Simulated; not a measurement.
## Quasiparticle gap of MoTe2/MoTe2 (multilayer of trigonal-prismatic sheets)

Aim: the quasiparticle gap of MoTe2/MoTe2 (multilayer of trigonal-prismatic sheets), starting from HSE06.

Main program and level: unnamed code; HSE06, then G0W0 on it, plane waves, PAW.

## 1. Starting point

The cell holds 6 atoms: 2 Mo and 4 Te. Cell: a = 3.439 Å, b = 3.439 Å, c = 43.800 Å, α = 90.0°, β = 90.0°, γ = 120.0°. Regions: layer 1 (MoTe2), 3 atoms (1 Mo and 2 Te); layer 2 (MoTe2), 3 atoms (1 Mo and 2 Te). Vacuum lies along c.

The structure was relaxed with PBEsol-D3(BJ). The runs that relaxed it are not among those shown. Spin-orbit coupling is left out unless a step names it. The default PAW set here is soft_2. Its files were made with PBE. The Coulomb interaction is cut off across the vacuum.

## 2. The starting point: HSE06

HSE06 mixes in a quarter of exact exchange at short range. Exchange couples all pairs of k points, which makes a full band path dear, so levels are read on the mesh and at chosen points.

This step: DFT, HSE06, plane waves, PAW.

The input, input.yaml:

```yaml
crystal:
  lattice:
    - [3.4387698212, 0.0, 0.0]
    - [-1.7193849106, 2.9780620229, 0.0]
    - [0.0, 0.0, 43.8]
  atoms:
    - { symbol: Mo, position: [0.3333333333, 0.6666666667, 0.4238334462] }
    - { symbol: Te, position: [0.6666666667, 0.3333333333, 0.4653560059] }
    - { symbol: Te, position: [0.6666666667, 0.3333333333, 0.3824001195] }
    - { symbol: Mo, position: [0.6666666667, 0.3333333333, 0.5761665538] }
    - { symbol: Te, position: [0.3333333333, 0.6666666667, 0.6175998805] }
    - { symbol: Te, position: [0.3333333333, 0.6666666667, 0.5346439941] }
  periodic: [true, true, false]
kpoints:
  mp_grid: { grid: [6, 6, 1] }
  band_path:
    path:
      - [0.0, 0.0, 0.0]
      - [0.5, 0.0, 0.0]
      - [0.3333333333, 0.3333333333, 0.0]
      - [0.2, 0.2, 0.0]
    npoints: 1
hamiltonian:
  xc: hse06
scf:
  occupations: { method: fixed }
  n_extra_bands: 6
output:
  eigenvalues: true
```

The run is started by

```
> dft run input.yaml --threads 3 --pin off --max-ram 92160MiB --backend cuda --events-out ev --progress --plain --runs-dir out --devices 1 --max-vram 13GiB
```

Numbers of over 12 decimals in the logs are rounded to 6 here.

Output:

```text
scf.n_extra_bands = 6 over 46 filled bands (N_el = 92.0): the run solves 52 bands
GPUs: using 1 of 1 available (devices: 1).
Engine: dft, x86_64-unknown-linux-gnu
Pseudopotentials: kind: paw
Pseudopotential: Mo, paw, valence charge 14, recommended cutoff 420 eV (normal), Mo.paw
Pseudopotential: Te, paw, valence charge 16, recommended cutoff 420 eV (normal), Te.paw
Functional definition: HSE06
  parameter a = 0.25
  parameter omega = 0.11/bohr
  exchange = pbe_x - a*pbe_x_sr(omega) + a*exact_x_sr(omega)
  correlation = pbe_c
davidson cushion auto → on  (no smearing: the cushion is to keep the highest requested band from converging to the state above it; pin scf.eigensolver.cushion to override)
device memory: the entry about to start is reckoned to put 4.5 GiB on a device that reports 33.1 GiB free (of which the cap on the GPU budget leaves the run 13.0 GiB)
GPU FFT provider: cuFFT
GPU libraries: cuBLAS 13.8.2, cuFFT 12.4.0, cuSOLVER 12.3.4
Crystal: 6 atoms, lattice volume = 448.550 Å³
Basis set: ecut = 420 eV, 8715 PW (Γ)
Bands: 52, of which v1, the nominal top of the filled ones, is band 46 counted from 1 (45 counted from 0)
Symmetry: 12 space group operations
Space group: P-3m1 (ITA 164), of the structure as read, at distance tolerance 7.7e-5 Å
k-points: 7 of 36
Non-local potential: Mo, projectors of the file, l = 0: 3, l = 1: 2, l = 2: 2, l = 3: 1
Non-local potential: Te, projectors of the file, l = 0: 2, l = 1: 2, l = 2: 2, l = 3: 2
PAW form: soft (Blöchl's): semilocal exchange-correlation on the pseudo side does not see the compensation charge
PAW frozen core: Mo, regenerated for the run's functional, and the local potential with it (the file was generated under x = pbe(κ = 0.804, μ = 0.219515), c = pbe(β = 0.066725))
PAW frozen core: Te, regenerated for the run's functional, and the local potential with it (the file was generated under x = pbe(κ = 0.804, μ = 0.219515), c = pbe(β = 0.066725))
PAW one-centre angular grid: Mo, 590 points (default); XC on 64 Gauss nodes
PAW one-centre angular grid: Te, 590 points (default); XC on 64 Gauss nodes
Initial density: superposition of atomic densities (neutral atoms: chi_scale 0, normalization atom), corrected by the library's trained network
Initial wavefunctions: pseudopotential atomic-orbital guess
GPU buffer pool allocated for 172800 grid points (all kernels)
GPU transforms: local potential and band sums: pruned to the plane-wave sphere, on 24×24×300
Functional: x = pbe(κ = 0.804, μ = 0.219515), c = pbe(β = 0.066725), warm-up for x = pbe(κ = 0.804, μ = 0.219515) + 0.25 (exact − pbe) at short range (hse, ω = 0.207870 Å⁻¹), c = pbe(β = 0.066725); HSE06 as pw.x's `hse` composes it (authors' and Libxc's form: `xc: wpbeh`)
SCF iter   1: F=—  HF=-37833.141689 eV  |F-HF|=—  |Δ(HF+E_count)|=         —  Δρ=2.95e-3  dr2=1.17e-1  ethr=1.77e-3  ⟨swp⟩=6.7  Hψ=1564  notcnv=0
preconditioner: auto → none  [insulator: Δε(μ)=0.724 eV  Ē_g=6.624 eV  n_scr=28 (ndim 8)  ℏωp=10.5 eV  f_vac=0.675]
SCF iter   2: F=—  HF=-37833.382783 eV  |F-HF|=—  |Δ(HF+E_count)|=   2.41e-1  Δρ=5.73e-3  dr2=3.12e0  ethr=1.27e-4  ⟨swp⟩=5.1  Hψ=1068  notcnv=0
SCF iter   3: F=—  HF=-37833.148531 eV  |F-HF|=—  |Δ(HF+E_count)|=   2.34e-1  Δρ=1.26e-3  dr2=1.48e-2  ethr=1.27e-4  ⟨swp⟩=4.3  Hψ=968  notcnv=0
SCF iter   4: F=—  HF=-37833.152768 eV  |F-HF|=—  |Δ(HF+E_count)|=   4.24e-3  Δρ=1.03e-3  dr2=1.65e-2  ethr=1.61e-5  ⟨swp⟩=3.9  Hψ=883  notcnv=0
iter 5 solved again at ethr=1.18e-6 eV; its pass at ethr=1.61e-5 eV (dr2=1.08e-3 eV) is discarded
SCF iter   5: F=—  HF=-37833.151191 eV  |F-HF|=—  |Δ(HF+E_count)|=   1.58e-3  Δρ=3.96e-4  dr2=1.19e-3  ethr=1.18e-6  ⟨swp⟩=3.0  Hψ=1679  notcnv=0
SCF iter   6: F=—  HF=-37833.151317 eV  |F-HF|=—  |Δ(HF+E_count)|=   1.27e-4  Δρ=1.17e-4  dr2=6.04e-5  ethr=1.18e-6  ⟨swp⟩=2.9  Hψ=822  notcnv=0
SCF iter   7: F=-37833.151341 eV  HF=-37833.151342 eV  |F-HF|=1.03e-7  |Δ(HF+E_count)|=   2.43e-5  Δρ=2.60e-5  dr2=2.16e-6  ethr=6.57e-8  ⟨swp⟩=4.1  Hψ=979  notcnv=0
SCF 1 stopped early in 7 iterations: F = -37833.151341 eV  dr2 = 2.16e-6
  greatest PAW one-centre occupation: 0.998 electrons in one spin orbital (limit 2), on the Mo atom at site 3 (counted from 0), in its partial waves of l = 0
device memory: the entry about to start is reckoned to put 5.4 GiB (of the 5.5 GiB reckoned in all, the device holds 0.1 GiB already) on a device that reports 29.4 GiB free (of which the cap on the GPU budget leaves the run 12.9 GiB)
GPU FFT provider: cuFFT
GPU libraries: cuBLAS 13.8.2, cuFFT 12.4.0, cuSOLVER 12.3.4
Initial density: handed on by an earlier stage of this run
Initial wavefunctions: those handed on with the density
GPU buffer pool allocated for 172800 grid points (all kernels)
GPU transforms: local potential and band sums: pruned to the plane-wave sphere, on 24×24×300
Functional: x = pbe(κ = 0.804, μ = 0.219515) + 0.25 (exact − pbe) at short range (hse, ω = 0.207870 Å⁻¹), c = pbe(β = 0.066725); HSE06 as pw.x's `hse` composes it (authors' and Libxc's form: `xc: wpbeh`)
Exchange kernel: α = 0.2500, screened, ω = 0.2079 Å⁻¹, Wigner–Seitz truncation, v(0) = 1045.8540 eV·Å³, q-mesh 6×6×1, nearest image of the exchange supercell L = 20.63 Å, pair-density grid 18×18×192, without the augmentation charges, whose exchange is taken in its separable form by FFT convolution over the k-point mesh (sized by the pseudopotential files, 20×20×300 at the most), smooth part of the exact exchange by density-matrix convolution in up to 10.52 GiB of GPU memory as planned if the GPU has room (build and FFT work areas not counted)
Frozen-core exchange: fock
SCF iter   1: F=—  HF=-37855.001369 eV  |F-HF|=—  |Δ(HF+E_count)|=         —  Δρ=5.54e-3  dr2=3.00e-1  ethr=2.35e-8  ⟨swp⟩=10.7  Hψ=2404  notcnv=0
preconditioner: auto → none  [insulator: Δε(μ)=1.164 eV  Ē_g=7.763 eV  n_scr=28 (ndim 8)  ℏωp=10.5 eV  f_vac=0.675]
SCF iter   2: F=—  HF=-37855.141128 eV  |F-HF|=—  |Δ(HF+E_count)|=   1.40e-1  Δρ=8.79e-3  dr2=1.43e0  ethr=2.35e-8  ⟨swp⟩=9.0  Hψ=2287  notcnv=0  defer=2  recentre
SCF iter   3: F=—  HF=-37854.960304 eV  |F-HF|=—  |Δ(HF+E_count)|=   1.81e-1  Δρ=2.60e-3  dr2=5.43e-2  ethr=2.35e-8  ⟨swp⟩=8.7  Hψ=2221  notcnv=0  defer=2
SCF iter   4: F=—  HF=-37854.966567 eV  |F-HF|=—  |Δ(HF+E_count)|=   6.26e-3  Δρ=1.17e-3  dr2=1.09e-2  ethr=2.35e-8  ⟨swp⟩=6.6  Hψ=1767  notcnv=0
SCF iter   5: F=—  HF=-37854.964744 eV  |F-HF|=—  |Δ(HF+E_count)|=   1.82e-3  Δρ=3.50e-4  dr2=7.09e-4  ethr=2.35e-8  ⟨swp⟩=5.9  Hψ=1580  notcnv=0
SCF iter   6: F=—  HF=-37854.966820 eV  |F-HF|=—  |Δ(HF+E_count)|=   2.08e-3  Δρ=4.30e-4  dr2=2.57e-3  ethr=2.35e-8  ⟨swp⟩=5.0  Hψ=1408  notcnv=0
SCF iter   7: F=-37854.966449 eV  HF=-37854.966451 eV  |F-HF|=2.03e-6  |Δ(HF+E_count)|=   3.69e-4  Δρ=2.33e-5  dr2=5.99e-6  ethr=2.35e-8  ⟨swp⟩=5.0  Hψ=1209  notcnv=0
SCF 2 stopped early in 7 iterations: F = -37854.966449 eV  dr2 = 5.99e-6
hybrid outer 1: dexx = +2.000e-2 eV, tail = 2.35e-4 eV
GPU FFT provider: cuFFT
GPU libraries: cuBLAS 13.8.2, cuFFT 12.4.0, cuSOLVER 12.3.4
GPU buffer pool allocated for 172800 grid points (all kernels)
GPU transforms: local potential and band sums: pruned to the plane-wave sphere, on 24×24×300
Exchange kernel: α = 0.2500, screened, ω = 0.2079 Å⁻¹, Wigner–Seitz truncation, v(0) = 1045.8540 eV·Å³, q-mesh 6×6×1, nearest image of the exchange supercell L = 20.63 Å, pair-density grid 18×18×192, without the augmentation charges, whose exchange is taken in its separable form by FFT convolution over the k-point mesh (sized by the pseudopotential files, 20×20×300 at the most), smooth part of the exact exchange by density-matrix convolution in up to 10.52 GiB of GPU memory as planned if the GPU has room (build and FFT work areas not counted)
Frozen-core exchange: fock
SCF iter   1: F=—  HF=-37854.966622 eV  |F-HF|=—  |Δ(HF+E_count)|=         —  Δρ=2.38e-5  dr2=2.82e-6  ethr=1.28e-6  ⟨swp⟩=2.0  Hψ=805  notcnv=0
preconditioner: auto → none  [insulator: Δε(μ)=1.172 eV  Ē_g=7.684 eV  n_scr=28 (ndim 8)  ℏωp=10.5 eV  f_vac=0.676]
SCF iter   2: F=—  HF=-37854.966626 eV  |F-HF|=—  |Δ(HF+E_count)|=   3.14e-6  Δρ=1.63e-5  dr2=1.81e-6  ethr=2.71e-9  ⟨swp⟩=4.6  Hψ=1342  notcnv=0
SCF iter   3: F=—  HF=-37854.966625 eV  |F-HF|=—  |Δ(HF+E_count)|=   3.94e-7  Δρ=7.00e-6  dr2=3.46e-7  ethr=1.86e-9  ⟨swp⟩=2.3  Hψ=808  notcnv=0
iter 4 solved again at ethr=2.88e-12 eV; its pass at ethr=2.61e-10 eV (dr2=2.65e-9 eV) is discarded
SCF iter   4: F=-37854.966625 eV  HF=-37854.966625 eV  |F-HF|=1.28e-9  |Δ(HF+E_count)|=   2.35e-8  Δρ=9.88e-7  dr2=2.41e-8  ethr=2.88e-12  ⟨swp⟩=4.0  Hψ=2198  notcnv=0
eigensolver tolerance schedule calibrated: the retry pair's looser diagonalisation under-reported the residual by θ = 0.22 (0.11/decade); ethr = c·dr2/N_el runs at the constant in force after the calibration composes with the one it found (an armed cap, an earlier calibration), c = 7.9e-2
SCF 3 converged in 4 iterations: F = -37854.966625 eV  dr2 = 2.41e-8
hybrid outer 2: dexx = +3.043e-6 eV, tail = 8.18e-8 eV, Δε = 1.31e-3 eV (about 5.13e-5 eV left of the loop's levels)
device memory: the entry about to start is reckoned to put 1.6 GiB on a device that reports 27.4 GiB free (of which the cap on the GPU budget leaves the run 13.0 GiB)
NSCF: frozen V_eff on 4 k-points
hybrid SCF converged: 2 outer / 11 inner (+7 warm-up), last move |dexx| = 3.04e-6 eV, tail = 8.18e-8 eV
Stability not checked: this state was not tested for a lower state beside it, because the functional holds exact exchange (a hybrid, or Hartree-Fock), whose exchange loop this test does not read (fock_operator; see scf.lower_state_search)
Free energy (F): -37854.966626 eV
Frozen-core exchange: fock
Harris-Foulkes:  -37854.966626 eV  (|F-HF|=1.28e-9)
Internal energy: -37854.966626 eV  (E = F + TS)
E sigma→0 (E₀):  -37854.966626 eV
Fermi energy:    -4.830252 eV
--- Per-component energies (eV) ---
  E_band       = -2920.056126
  E_kinetic    = 1611.059944
  E_local      = -506805.365246  (includes V_loc(G=0)·N_el)
  E_nonlocal   = -961.558611
  E_hartree    = 253057.521359
  E_xc         = -698.134864
  E_vxc        = -703.631647  (∫ρ·V_xc dr)
  E_exx        = -265.326921  (= α·E_x^exact, valence–valence)
  E_paw        = -24979.757717  (= ΣΔE_a)
  E_vpaw       = -1644.929896  (= ΣTr[D̂ρ^β])
  E_aug_tail   = -0.000626  (compensation charges beyond the density's cutoff)
  E_ewald      = 241188.197382
  E_core_change = -1.601326  (= ΣΔE_core)
  E_smearing   = -0.000000  (= −TS)
  E_closure    = 0.000000  (closes the sum)
  Σ components = -37854.966626   (vs F -37854.966626, Δ=-1.46e-11)
--- Band table (eV; the first three rows and the last of 7) ---
  k-point 0: bands = [... 42 lower, -6.0483, -6.0090, -6.0090, -4.8303, -1.2605, -1.2605, -1.0561, -1.0561, ... 2 higher]
  k-point 1: bands = [... 42 lower, -6.3454, -6.0885, -6.0438, -5.3568, -2.4864, -2.3643, -2.1377, -2.0119, ... 2 higher]
  k-point 2: bands = [... 42 lower, -6.4715, -6.2854, -5.8348, -5.6764, -3.2438, -2.8979, -2.8490, -2.6043, ... 2 higher]
  k-point 6: bands = [... 42 lower, -7.2689, -7.2689, -5.2983, -5.0510, -3.3259, -3.3259, -3.3121, -2.5009, ... 2 higher]
  the weakly bound empty levels are not read free of the cell's end (exact_exchange)
```

Elapsed: 45 s, on 1 × NVIDIA H100 80GB HBM3 (shared by 6 runs) with 3 threads of AMD EPYC 7R13 (Zen 3), shared host; peak memory 2 GiB.

In the SCF lines HF is the Harris–Foulkes energy and dr2 the Hartree energy of the density residual, in eV; the loop may stop once dr2 is under the threshold and the program's other checks hold. Hψ counts applications of the Hamiltonian.

This step gave:

* gap: 1.051 eV
* valence top at: Γ
* conduction bottom at: k = (0.200, 0.200, 0.000)
* least direct gap: 1.725 eV
* cell height: 43.8 Å
* thickness between outer atoms: 10.30 Å
* ionisation potential (top face): 4.830 eV
* electron affinity (top face): 3.779 eV
* exact-exchange fraction: 0.25

The gap is indirect, with the least direct gap 0.67 eV higher.

(Part 1 of 2 ends here.)

[Paths, hosts, dates, memory and timing lines, banners, echoed tables and standing remarks are left out of the program output.]

[Logs are printed without paths, hosts, clocks, repeated set-up lines and the standing remarks that a program may print on its own settings, such as how far it seeks lower states.]

[Runs of the session that timed out or met a known fault of the program may be left out.]

[Cells called generated may have been cut or substituted from an entry of the Crystallography Open Database or the Materials Project.]

[Hosts, paths, dates, database ids (printed as entryN), source tags and the programs' standing remarks are cut or masked in the printed files.]
